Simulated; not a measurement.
# Gap series from Ni(100) / 4.75 Å vacuum / Ni(100), part 2 of 2

The current across several gaps between the same faces, first Ni(100) / 4.75 Å vacuum / Ni(100).

unnamed code; plane-wave DFT, LDA, PAW files, collinear spin; density and current solved under bias between two reservoirs (Landauer), atoms on ideal sites; PAW set soft_1.

So far: Starting point; The sweep at 4.75 Å.

## (2) The sweep at 4.75 Å (continued)

Spin density in the ca plane at fractional y = 0.000, with atoms of Ni within 0.2 Å of it.

Ten even steps from '0' (0.0 e/Å³) to '9' (2.4 e/Å³), each cell a mean:
```
04400000001530000000251000000045100000000000
01000000000100000000010000000011000000000000
00000000000000000000000000000000000000000000
00000000000000000000000000000000000000000000
00000000000000000000000000000000000000000000
00000000000000000000000000000000000000000000
03200000001310000000131000000023000000000000
17710000002940000000492000000178100000000000
```
Columns run along c (16.0 Å, from fractional 0.72 to 0.97 of the cell), rows up along a (2.5 Å). Atoms in or near the plane, at fractional coordinates: Ni at (0.73, 0.00), Ni at (0.78, 0.00), Ni at (0.84, 0.00), Ni at (0.89, 0.00).

ELF in the ca plane at fractional y = 0.000, with atoms of Ni within 0.2 Å of it. It is the smooth field of the valence electrons, not physical close to the nuclei.

Ten even steps from '0' (0.00) to '9' (0.97), each cell a mean:
```
38731222225862122212685222221378411100000000
23321222212431222221342122222233211100000000
11112222221112222222111222222111111100000000
22223222332222322233222332223222222100000000
21123222322122322232212232222212221100000000
12212222211221222221221122222122111100000000
36621222213752122212574122221266311100000000
49941222126983122212896212221499411000000000
```
Columns run along c (16.0 Å, from fractional 0.72 to 0.97 of the cell), rows up along a (2.5 Å). Atoms in or near the plane, at fractional coordinates: Ni at (0.73, 0.00), Ni at (0.78, 0.00), Ni at (0.84, 0.00), Ni at (0.89, 0.00).

ELF of down spins in the ca plane at fractional y = 0.000, with atoms of Ni within 0.2 Å of it. It is the smooth field of the valence electrons, not physical close to the nuclei.

Ten even steps from '0' (0.00) to '9' (0.97), each cell a mean:
```
38831222215862122212685222221378411000000000
23322222212431222221242122222233211100000000
11112322321112332332111232232111111100000000
32233322332223332333222332233222322100000000
22223322332222332332222332233222222100000000
12212322221221222221221222222122111100000000
36621222213752222222574122221266311100000000
49941222226983122212896212221499511000000000
```
Columns run along c (16.0 Å, from fractional 0.72 to 0.97 of the cell), rows up along a (2.5 Å). Atoms in or near the plane, at fractional coordinates: Ni at (0.73, 0.00), Ni at (0.78, 0.00), Ni at (0.84, 0.00), Ni at (0.89, 0.00).

I/V at 0.6 V is 0.08120 G0 per cell.

By hand: at 0.6 V the transmission averages 0.0818 per spin between −V/2 and V/2, so I ≈ G0 T V = 7.748×10⁻⁵ S × 0.0818 × 0.6 V = 3.8e-6 A, against 3.8e-6 A from the program's sum.

## (3) The sweep at 6.5 Å, gap width 6.5 A, plane to plane

The gap changes to 6.5 Å.

 

The cell differs from the one that the last finished run ended in (c 64.562 → 66.312 Å).

File input.yaml:

```yaml
crystal:
  lattice:
    - [2.4918442969, 0.0, 0.0]
    - [0.0, 2.4918442969, 0.0]
    - [0.0, 0.0, 66.312]
  atoms:
    - { symbol: Ni, position: [0.0, 0.0, 0.1055615876], spin: 1.0 }
    - { symbol: Ni, position: [0.5, 0.5, 0.1321329473], spin: 1.0 }
    - { symbol: Ni, position: [0.0, 0.0, 0.1587043069], spin: 1.0 }
    - { symbol: Ni, position: [0.5, 0.5, 0.1852756665], spin: 1.0 }
    - { symbol: Ni, position: [0.0, 0.0, 0.2118470262], spin: 1.0 }
    - { symbol: Ni, position: [0.5, 0.5, 0.2384183858], spin: 1.0 }
    - { symbol: Ni, position: [0.0, 0.0, 0.2649897454], spin: 1.0 }
    - { symbol: Ni, position: [0.5, 0.5, 0.2915611051], spin: 1.0 }
    - { symbol: Ni, position: [0.0, 0.0, 0.3181324647], spin: 1.0 }
    - { symbol: Ni, position: [0.5, 0.5, 0.3447038243], spin: 1.0 }
    - { symbol: Ni, position: [0.0, 0.0, 0.371275184], spin: 1.0 }
    - { symbol: Ni, position: [0.5, 0.5, 0.3978465436], spin: 1.0 }
    - { symbol: Ni, position: [0.0, 0.0, 0.4244179032], spin: 1.0 }
    - { symbol: Ni, position: [0.5, 0.5, 0.4509892629], spin: 1.0 }
    - { symbol: Ni, position: [0.5, 0.5, 0.5490107371], spin: 1.0 }
    - { symbol: Ni, position: [0.0, 0.0, 0.5755820968], spin: 1.0 }
    - { symbol: Ni, position: [0.5, 0.5, 0.6021534564], spin: 1.0 }
    - { symbol: Ni, position: [0.0, 0.0, 0.628724816], spin: 1.0 }
    - { symbol: Ni, position: [0.5, 0.5, 0.6552961757], spin: 1.0 }
    - { symbol: Ni, position: [0.0, 0.0, 0.6818675353], spin: 1.0 }
    - { symbol: Ni, position: [0.5, 0.5, 0.7084388949], spin: 1.0 }
    - { symbol: Ni, position: [0.0, 0.0, 0.7350102546], spin: 1.0 }
    - { symbol: Ni, position: [0.5, 0.5, 0.7615816142], spin: 1.0 }
    - { symbol: Ni, position: [0.0, 0.0, 0.7881529738], spin: 1.0 }
    - { symbol: Ni, position: [0.5, 0.5, 0.8147243335], spin: 1.0 }
    - { symbol: Ni, position: [0.0, 0.0, 0.8412956931], spin: 1.0 }
    - { symbol: Ni, position: [0.5, 0.5, 0.8678670527], spin: 1.0 }
    - { symbol: Ni, position: [0.0, 0.0, 0.8944384124], spin: 1.0 }
magnetization:
  spin_polarized: true
kpoints:
  mp_grid: { grid: [8, 8, 1] }
hamiltonian:
  xc: lda
  pseudopotentials: { kind: paw, paw: { folder: soft_1 }, xc_functional: pbe }
scf:
  occupations: { method: fermi_dirac, width: 0.1 }
  max_iter: 80
output:
  current_voltage:
    leads: [[6, 8], [20, 22]]
    bias: [0.6]
    kmesh: [18, 18]
    de: 0.036
    electrode_ends: [13, 14]
  write_potential: true
  write_density: true
  volumetric_format: npy
```

The run is started by

```sh
$ dft run input.yaml --threads 4 --pin off --max-ram 15360MiB --backend cpu --events-out ev --progress --plain --runs-dir out
```

Numbers of over 12 decimals in the logs are rounded to 6 here.

Log:

```text
[...]
Crystal: 28 atoms, lattice volume = 411.750 Å³
Basis set: ecut = 420 eV, 7997 PW (Γ)
Bands: 320, of which v1, the nominal top of the filled ones, is band 252 counted from 1 (251 counted from 0)
Symmetry: 16 space group operations
[...]
k-points: 15 of 64
[...]
Starting moments: Σ|m| = 28 μB on 28 of 28 sites
[...]
k-point 14 ↓: bands = [... 248 lower, 12.2751, 12.2751, 12.2752, 12.2752, 14.2045, 14.2045, 14.2046, 14.2046, ... 64 higher]
--- Current–voltage curve ---
[...]
electrodes : end at 29.91 and 36.41 Å
  density    : 342 bands, filled at a thermal energy of 1.000e-1 eV; current at 300 K
[...]
At 0 V the conductance is 2.0385e-7 S, 3.2830e12 S/m².
[key lines of the parts left out:]
SCF converged after 33 iterations
Magnetization: 18.2010 μB (261.1005 up, 242.8995 down)
Free energy (F): -161649.457000 eV
Fermi energy:    11.608041 eV
```

Run time: 55 min. Hardware: 4 threads of Arm Neoverse V1, shared host; peak memory 6.1 GiB; 3.5 h of CPU time.

This step gave:

| Property | Result |
| --- | --- |
| free energy | -161649.4570 eV |
| energy at zero smearing | -161648.6364 eV |
| Fermi energy | 11.61 eV |
| conductance at 0 V | 3.28e12 S/m² |
| conductance at 0 V per cell | 0.002631 G₀ |
| current at 0.6 V | 1.30e-7 A |
| voltage drop at 0.6 V | 0.5992 V |
| I/V at the lowest positive bias, per cell | 0.002794 G₀ |

Cell area 6.209 Å². Table of current through one cell by bias:

```tsv
bias (V)	I (nA)	current ampere up (nA)	current_ampere down (nA)
0.000	0	0	0
0.600	130	42.6	87.3
```

I/V at 0.6 V is 0.002794 G0 per cell, against 0.08120 at 4.75 Å.

## (4) The sweep at 3.25 Å, gap width 3.25 A, plane to plane

The gap changes to 3.25 Å.

t

The cell differs from the one that the last finished run ended in (c 66.312 → 63.062 Å).

File input.yaml:

```yaml
crystal:
  lattice:
    - [2.4918442969, 0.0, 0.0]
    - [0.0, 2.4918442969, 0.0]
    - [0.0, 0.0, 63.062]
  atoms:
    - { symbol: Ni, position: [0.0, 0.0, 0.1110018712], spin: 1.0 }
    - { symbol: Ni, position: [0.5, 0.5, 0.1389426279], spin: 1.0 }
    - { symbol: Ni, position: [0.0, 0.0, 0.1668833846], spin: 1.0 }
    - { symbol: Ni, position: [0.5, 0.5, 0.1948241413], spin: 1.0 }
    - { symbol: Ni, position: [0.0, 0.0, 0.222764898], spin: 1.0 }
    - { symbol: Ni, position: [0.5, 0.5, 0.2507056548], spin: 1.0 }
    - { symbol: Ni, position: [0.0, 0.0, 0.2786464115], spin: 1.0 }
    - { symbol: Ni, position: [0.5, 0.5, 0.3065871682], spin: 1.0 }
    - { symbol: Ni, position: [0.0, 0.0, 0.3345279249], spin: 1.0 }
    - { symbol: Ni, position: [0.5, 0.5, 0.3624686816], spin: 1.0 }
    - { symbol: Ni, position: [0.0, 0.0, 0.3904094383], spin: 1.0 }
    - { symbol: Ni, position: [0.5, 0.5, 0.418350195], spin: 1.0 }
    - { symbol: Ni, position: [0.0, 0.0, 0.4462909518], spin: 1.0 }
    - { symbol: Ni, position: [0.5, 0.5, 0.4742317085], spin: 1.0 }
    - { symbol: Ni, position: [0.5, 0.5, 0.5257682915], spin: 1.0 }
    - { symbol: Ni, position: [0.0, 0.0, 0.5537090482], spin: 1.0 }
    - { symbol: Ni, position: [0.5, 0.5, 0.581649805], spin: 1.0 }
    - { symbol: Ni, position: [0.0, 0.0, 0.6095905617], spin: 1.0 }
    - { symbol: Ni, position: [0.5, 0.5, 0.6375313184], spin: 1.0 }
    - { symbol: Ni, position: [0.0, 0.0, 0.6654720751], spin: 1.0 }
    - { symbol: Ni, position: [0.5, 0.5, 0.6934128318], spin: 1.0 }
    - { symbol: Ni, position: [0.0, 0.0, 0.7213535885], spin: 1.0 }
    - { symbol: Ni, position: [0.5, 0.5, 0.7492943452], spin: 1.0 }
    - { symbol: Ni, position: [0.0, 0.0, 0.777235102], spin: 1.0 }
    - { symbol: Ni, position: [0.5, 0.5, 0.8051758587], spin: 1.0 }
    - { symbol: Ni, position: [0.0, 0.0, 0.8331166154], spin: 1.0 }
    - { symbol: Ni, position: [0.5, 0.5, 0.8610573721], spin: 1.0 }
    - { symbol: Ni, position: [0.0, 0.0, 0.8889981288], spin: 1.0 }
magnetization:
  spin_polarized: true
kpoints:
  mp_grid: { grid: [8, 8, 1] }
hamiltonian:
  xc: lda
  pseudopotentials: { kind: paw, paw: { folder: soft_1 }, xc_functional: pbe }
scf:
  occupations: { method: fermi_dirac, width: 0.1 }
  max_iter: 80
output:
  current_voltage:
    leads: [[6, 8], [20, 22]]
    bias: [0.6]
    kmesh: [18, 18]
    de: 0.036
    electrode_ends: [13, 14]
  write_potential: true
  write_density: true
  volumetric_format: npy
```

Log:

```text
[...]
Crystal: 28 atoms, lattice volume = 391.570 Å³
Basis set: ecut = 420 eV, 7595 PW (Γ)
Bands: 320, of which v1, the nominal top of the filled ones, is band 252 counted from 1 (251 counted from 0)
Symmetry: 16 space group operations
[...]
k-points: 15 of 64
[...]
Starting moments: Σ|m| = 28 μB on 28 of 28 sites
[...]
k-point 14 ↓: bands = [... 248 lower, 13.1149, 13.1160, 13.1298, 13.1298, 15.0508, 15.0508, 15.0657, 15.0657, ... 64 higher]
--- Current–voltage curve ---
[...]
electrodes : end at 29.91 and 33.16 Å
  density    : 340 bands, filled at a thermal energy of 1.000e-1 eV; current at 300 K
[...]
At 0 V the conductance is 4.7809e-5 S, 7.6997e14 S/m².
[key lines of the parts left out:]
SCF converged after 42 iterations
Magnetization: 18.1766 μB (261.0883 up, 242.9117 down)
Free energy (F): -161649.941603 eV
Fermi energy:    12.462728 eV
```

Run time: 59 min. Hardware: 4 threads; peak memory 5.8 GiB; 3.8 h of CPU time.

Numbers from this step:

- free energy: -161649.9416 eV
- energy at zero smearing: -161649.1225 eV
- Fermi energy: 12.46 eV
- magnetization: 18.18 μB
- absolute magnetization: 19.90 μB
- conductance at 0 V: 7.70e14 S/m²
- conductance at 0 V per cell: 0.6170 G₀
- current at 0.6 V: 1.99e-5 A
- voltage drop at 0.6 V: 0.5292 V
- I/V at the lowest positive bias, per cell: 0.4281 G₀

Cell area 6.209 Å². Table of current through one cell by bias:

```tsv
bias (V)	I (μA)	current ampere up (μA)	current_ampere down (μA)
0.000	0	0	0
0.600	19.9	10.0	9.89
```

I/V at 0.6 V is 0.4281 G0 per cell, against 0.002794 at 6.5 Å. The conductance at 0 V is 1.4 times that: the 0 V transmission averaged over ±0.3 eV is 0.56; the step from there to 0.43 is the change of the transmission under bias.

By hand for the two widest gaps: β = ln(0.0812/0.00279) / (6.5 − 4.75) Å = 1.93 Å⁻¹, and ħ²β²/8m = 0.9525 eV Å² × β² = 3.53 eV.

## (5) The ladder

Times are for 4 threads of Arm Neoverse V1, shared host. Results by setting:

```tsv
no.	gap width (A, plane to plane)	I/V at the lowest positive bias, per cell (G₀)	current at 0.6 V (A)	time	memory (GiB)
1	3.25	0.4281	1.99e-5	59 min	5.8
2	4.75	0.08120	3.77e-6	54 min	7.1
3	6.5	0.002794	1.30e-7	55 min	6.1
```

The runs together. The transmission per spin at 0 V, zone mean by energy, zero at the Fermi level:

```tsv
energy (eV)	3.25	4.75	6.5
-0.288	0.476	0.134	0.00583
-0.252	0.498	0.123	0.00367
-0.216	0.525	0.113	0.00288
-0.180	0.550	0.0994	0.00256
-0.144	0.548	0.0985	0.00251
-0.108	0.577	0.106	0.00298
-0.072	0.611	0.0912	0.00420
-0.036	0.639	0.0842	0.00247
0.000	0.616	0.0906	0.00230
0.036	0.616	0.0876	0.00239
0.072	0.609	0.0799	0.00338
0.108	0.571	0.0798	0.00278
0.144	0.587	0.0695	0.00222
0.180	0.525	0.0681	0.00224
0.216	0.507	0.0687	0.00225
0.252	0.504	0.0692	0.00230
0.288	0.498	0.0697	0.00238
```

## (6) Results

```
I/V at 0.6 V, gap 3.25 Å                      : 0.4281 G0 per cell
I/V at 0.6 V, gap 4.75 Å                      : 0.08120 G0 per cell
I/V at 0.6 V, gap 6.5 Å                       : 0.002794 G0 per cell
decay constant β over all gaps                : 1.56 Å⁻¹
decay constant β between the two widest gaps  : 1.93 Å⁻¹
apparent barrier ħ²β²/8m from the widest gaps : 3.53 eV
```

What this shows: Between the two widest gaps the current (at 0.6 V) falls by a factor of 6.9 per ångström (β = 1.9 Å⁻¹), an apparent barrier of 3.5 eV. The gaps are counted from plane to plane of nuclei. Over all gaps β is 1.6 Å⁻¹, lower, since the current saturates towards contact (0.43 G0 per cell at 3.25 Å). An apparent barrier under the work function is expected while the two surface potentials overlap. The conductance at 0 V is 1.4 times I/V at 3.25 Å. At 3.25 Å the 0 V transmission averaged over ±0.3 eV is 0.56; the step from there to 0.43 is the change of the transmission under bias. The decay is taken from the current. At 0.6 V the share of the bias that falls between the cuts in the two leads rises from 88 % at 3.25 Å to 99.9 % at 6.5 Å. On every other k-point the current at 4.75 Å differs by up to 2.6 % (at 0.6 V), a sign, though no proof, that the mesh serves. One magnetic start was tried, and the two spins conduct in parallel without mixing.

[Logs are printed without paths, hosts, clocks, repeated set-up lines and the standing remarks that a program may print on its own settings, such as how far it seeks lower states.]

[Hosts, paths, dates, database ids (printed as entryN), source tags and the programs' standing remarks are cut or masked in the printed files.]
